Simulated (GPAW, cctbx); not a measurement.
# (CdSe)3(CdTe)3: deformation density and structure factors from DFT

Question: by how much does bonding change the X-ray structure factors of (CdSe)3(CdTe)3, and what does a routine refinement make of it?

The cell is a (CdSe)3(CdTe)3 superlattice along [001] of the zinc-blende type, started at the mean lattice constant and relaxed freely, with no substrate. All numbers below are calculated.

**1. Relax the structure**

The density hangs on the geometry, so cell and atoms are relaxed first, with the symmetry held. The cutoff is set higher than for the density because stress converges slowly with plane waves.

Settings: GPAW 26.7.0, PBE, 570 eV, 5×5×2 k-points (along the axes of the calculation cell), Fermi–Dirac width 0.1 eV, BFGS to 0.03 eV/Å.

```text
cell
1.0
     4.539625535    0.000000000    0.000000000
     0.000000000    4.539625535    0.000000000
     0.000000000    0.000000000   19.260000000
Cd Se Te
6 3 3
Direct
0.500000000 0.000000000 0.750000000
0.000000000 0.500000000 0.916666667
0.500000000 0.000000000 0.083333333
0.000000000 0.500000000 0.250000000
0.500000000 0.000000000 0.416666667
0.000000000 0.500000000 0.583333333
0.000000000 0.000000000 0.833333333
0.500000000 0.500000000 0.000000000
0.000000000 0.000000000 0.166666667
0.500000000 0.500000000 0.333333333
0.000000000 0.000000000 0.500000000
0.500000000 0.500000000 0.666666667
```

```console
$ OMP_NUM_THREADS=1 mpirun -n 4 gpaw python run.py > gpaw.log
```

```text
BFGS:    0      -31.863625        0.726027
BFGS:    1      -31.878805        0.671298
BFGS:    2      -31.995486        0.390128
BFGS:    3      -32.006907        0.403977
...
BFGS:   11      -32.170622        0.042544
BFGS:   12      -32.170735        0.034038
BFGS:   13      -32.170790        0.023237
cell  4.5245 4.5245 19.1444  90.00 90.00 90.00
volume 391.915 A^3, largest force 0.021 eV/A, largest stress 0.11 GPa
```

After 13 steps the volume has changed by -1.3 % and the energy by -0.307 eV; the largest stress left is 0.11 GPa. It took 12 min on 4 cores of Arm Neoverse V2 (shared host), peak memory 2.1 GiB.

Relaxed structure: P-4m2 (no. 115), a = 4.5245 Å, b = 4.5245 Å, c = 19.1444 Å, α = 90.00°, β = 90.00°, γ = 90.00°.

| atom | mult. | x | y | z |
| --- | --- | --- | --- | --- |
| Te1 | 2 | 1/2 | 1/2 | 0.3209 |
| Te2 | 1 | 0 | 0 | 1/2 |
| Cd1 | 2 | 1/2 | 0 | 0.7684 |
| Cd2 | 2 | 0 | 1/2 | 0.9229 |
| Cd3 | 2 | 1/2 | 0 | 0.4101 |
| Se1 | 2 | 0 | 0 | 0.8457 |
| Se2 | 1 | 1/2 | 1/2 | 0 |

**2. Density and charge transfer**

X-rays see the whole electron density, so the PAW density is rebuilt with its core regions. Subtracting spherical free atoms from the same code cancels the cores and leaves the deformation density Δρ, the part due to bonding.

Settings: PBE, 450 eV, 6×6×2 k-points (along the axes of the calculation cell), Fermi–Dirac width 0.1 eV; primitive cell of 12 atoms.

```console
$ OMP_NUM_THREADS=1 mpirun -n 4 gpaw python run.py > gpaw.log
```

```text
|iter:   1|       0s |  -33.743449 | -0.58 |       |
|iter:   2|       6s |  -33.369115 | -2.12 | -1.20 |
|iter:   3|      12s |  -31.994630 | -1.13 | -1.25 |
...
|iter:   9|      44s |  -31.968443c| -6.40 | -3.62 |
|iter:  10|      49s |  -31.968445c| -7.25 | -4.17c|
|iter:  11|      51s |  -31.968445c| -7.68c| -4.75c|
```

```text
grid (48, 48, 192)  electrons 546.000  moved by bonding 2.528 e
deformation density beyond 0.5 A of the nuclei: max 0.110, min -0.070 e/A^3
atom        x       y       z   Voronoi charge  moment
Te1    0.5000  0.5000  0.3209     -0.225       0.00
Te2    0.0000  0.0000  0.5000     -0.226       0.00
Te3    0.5000  0.5000  0.6791     -0.225       0.00
Cd4    0.5000  0.0000  0.7684      0.273       0.00
Cd5    0.0000  0.5000  0.9229      0.317       0.00
Cd6    0.5000  0.0000  0.0771      0.317       0.00
Cd7    0.0000  0.5000  0.2316      0.273       0.00
Cd8    0.5000  0.0000  0.4101      0.227       0.00
Cd9    0.0000  0.5000  0.5899      0.227       0.00
Se10   0.0000  0.0000  0.8457     -0.318       0.00
Se11   0.5000  0.5000  0.0000     -0.321       0.00
Se12   0.0000  0.0000  0.1543     -0.318       0.00
mean inner potential of superposed free atoms 13.215 V
total magnetic moment 0.000 muB
```

Deformation density in a plane through the shortest contact of the Cd atom at the origin, in 0.01 e/Å³ (clipped at ±99); x from -1.6 to 4.3 Å, y from 2.4 down to -2.4 Å:

```text
 -1   .   .  -2   0   0   0   0   0   0   0   0   0   0   0   0
  1  -1   0   2   2   1   0   0   0   0   0   0   0   0   0   0
  3   4   8   7   3   0  -1   0   0   0   0   0   1   0   0   0
  2   4   6   4   0  -2  -2  -1   0   0   0   1   2   2   1   0
  1   1   0  -6  -6  -6  -3   0   2   1  -1   0   2   2   1   0
 -1  -2  -5   3   .   2  -6   1   6   3  -2   .  -1   0   0   0
 -1  -3  -4   .   .   .  -6   2   8   5   .   .   .  -2   0   0
 -1  -3  -5   1   .   1  -6   1   6   5  -1   .   0   2   1   0
 -1  -2  -3  -6  -4  -5  -3   0   3   3   2   5   8   6   2   0
 -1  -1  -2  -3  -3  -3  -2   0   1   2   3   6   7   4   0  -2
  0   0  -1  -1  -1  -1  -1   0   0   0   1   2   0  -6  -6  -5
  0   0   0   0  -1  -1  -1   0   0   0  -1  -2  -6   7   5  -3
  0   0   0   0   0   0   0   0   0  -1  -2  -3  -1   .   .  10
```

Atoms in or within 0.15 Å of the plane: Cd (0.0, 0.0), Se (2.7, 0.0) Å. Dots mark points within about 0.45 Å of a nucleus; large values next to them are atomic features.

Se gains most (-0.32 e) and Cd loses most (+0.27 e), in averages over each element's sites, as electronegativity suggests. Such charges fall far short of formal ones, since overlapping free atoms already put density on their neighbours. Along the shortest contact from the Cd atom at the map's origin, Cd–Se at 2.70 Å, Δρ is +0.06 e/Å³ at the midpoint; the highest value on the line, +0.12, lies at the edge of the range, 0.5 Å from Cd, and is an atomic rather than a bond feature: a modest build-up. At the midpoints of other shortest contacts it is +0.06 (Te–Cd, 2.83 Å) e/Å³. Point values carry grid noise of about 0.01 e/Å³. The run needed 11 iterations, 67 s.

**3. Structure factors**

The Fourier components of Δρ, added to those of the free atoms, give the static X-ray structure factors; the Mott–Bethe relation turns them into the Fourier components V of the potential that fast electrons feel.

```text
static structure factors of the conventional cell: F in electrons, V (Mott-Bethe) in volts
   h  k  l      d  |F| table  |F| free   |F| DFT   change   |V| free  |V| DFT  change %
   0  0  1 19.1444     9.373     9.363     9.363   -0.000     0.266    0.267      0.2
   0  0  2  9.5722     1.885     1.887     1.886   -0.001     0.049    0.051      2.7
   0  0  3  6.3815     6.945     6.959     6.990    0.031     0.178    0.163     -8.4
   0  0  4  4.7861     3.881     3.888     3.930    0.041     0.101    0.090    -11.0
   1  0  0  4.5245    16.498    16.525    16.465   -0.059     0.353    0.367      4.0
   1  0  1  4.4032     2.566     2.569     2.562   -0.008     0.055    0.056      3.2
   1  0  2  4.0906    59.488    59.545    59.505   -0.040     1.252    1.260      0.6
   0  0  5  3.8289    17.028    17.057    17.380    0.322     0.473    0.418    -11.7
   1  0  3  3.6909   335.217   335.365   335.633    0.268     6.843    6.793     -0.7
   1  0  4  3.2879    51.465    51.465    51.367   -0.098     0.980    0.991      1.1
   1  1  0  3.1993    29.357    29.196    28.185   -1.010     0.096    0.217    125.6
   0  0  6  3.1907    21.098    20.946    20.082   -0.864     0.024    0.079    228.1
   1  1  1  3.1555    33.989    34.006    33.804   -0.202     0.614    0.637      3.8
   1  1  2  3.0343     4.935     4.937     4.913   -0.023     0.089    0.091      2.9
```

The largest X-ray change is -1.01 e on 110, 3.5 % of |F|. For electrons V goes as (Z − F)/g², so a change of F counts against Z − F, which is small at low angle and wherever the atoms' terms cancel: |V| of 005 moves by -11.7 % (0.47 to 0.42 V) against +1.9 % in |F|. The last three rows still change by up to 0.86 e; the table stops while the angles are still low. The tabulated Hartree–Fock atoms differ from the free DFT atoms by up to 0.16 e, so the choice of reference atom matters too.

**4. What a spherical-atom refinement makes of it**

Routine crystallography fits spherical atoms. To see the bias, intensities are simulated from tabulated atoms plus the DFT change ΔF, so that bonding alone can misfit (25614 reflections of the full sphere, merged to the counts below, to 0.4 Å, 0.5 % proportional noise plus counting noise, assumed isotropic U as listed, Δρ smeared by the mean U) and refined with cctbx over different ranges.

| range | data | R1 | GooF | U Te1 (true 0.0083) | U Te2 (true 0.0083) | U Cd1 (true 0.0086) | U Cd2 (true 0.0086) | largest shift (Å) | Δρ max, min (e/Å³) |
| --- | --- | --- | --- | --- | --- | --- | --- | --- | --- |
| all data | 3643 | 0.0098 | 0.93 | 0.0083 | 0.0083 | 0.0086 | 0.0086 | 0.0002 | 0.68, -0.61 |
| low resolution, d > 0.84 | 450 | 0.0058 | 1.00 | 0.0083 | 0.0083 | 0.0086 | 0.0086 | 0.0002 | 0.18, -0.20 |
| high order, d < 0.75 | 3029 | 0.0118 | 0.92 | 0.0083 | 0.0083 | 0.0086 | 0.0086 | 0.0004 | 0.61, -0.67 |
| occupancies free, d > 0.7 | 754 | 0.0060 | 0.94 | 0.0083 | 0.0084 | 0.0087 | 0.0085 | 0.0002 | 0.24, -0.30 |

With all data GooF is 0.93, so at this noise the bonding hardly shows; the top residual peak lies 2.09 Å from Cd and 2.29 Å from Te. No U is off by more than 3 s.u. at low resolution. With Te1 held at 1 and the scale free, the other occupancies refine to Te2 1.002(0.002), Cd1 1.003(0.001), Cd2 0.999(0.001) and Cd3 1.001(0.001), within three s.u. of full.

**5. Answer**

Bonding moves 2.53 e in the primitive cell of (CdSe)3(CdTe)3 and changes the structure factors of the conventional cell in the table above by at most 1.01 e (110, 3.5 %), and among reflections above 2 % of the strongest by up to 4.1 % (006). The shortest bond, Cd–Se, has Δρ = +0.06 e/Å³ at its midpoint. With all data GooF is 0.93, so at this noise the bonding hardly shows. Limits: static density, frozen cores, no spin–orbit coupling.

[Outputs are excerpts: Python notices, other lines and further rows are left out; steps that failed or that the build refused (PBEsol, TPSS) are not shown.]

[Logs are printed without paths, hosts, clocks, repeated set-up lines and the standing remarks that a program may print on its own settings, such as how far it seeks lower states.]
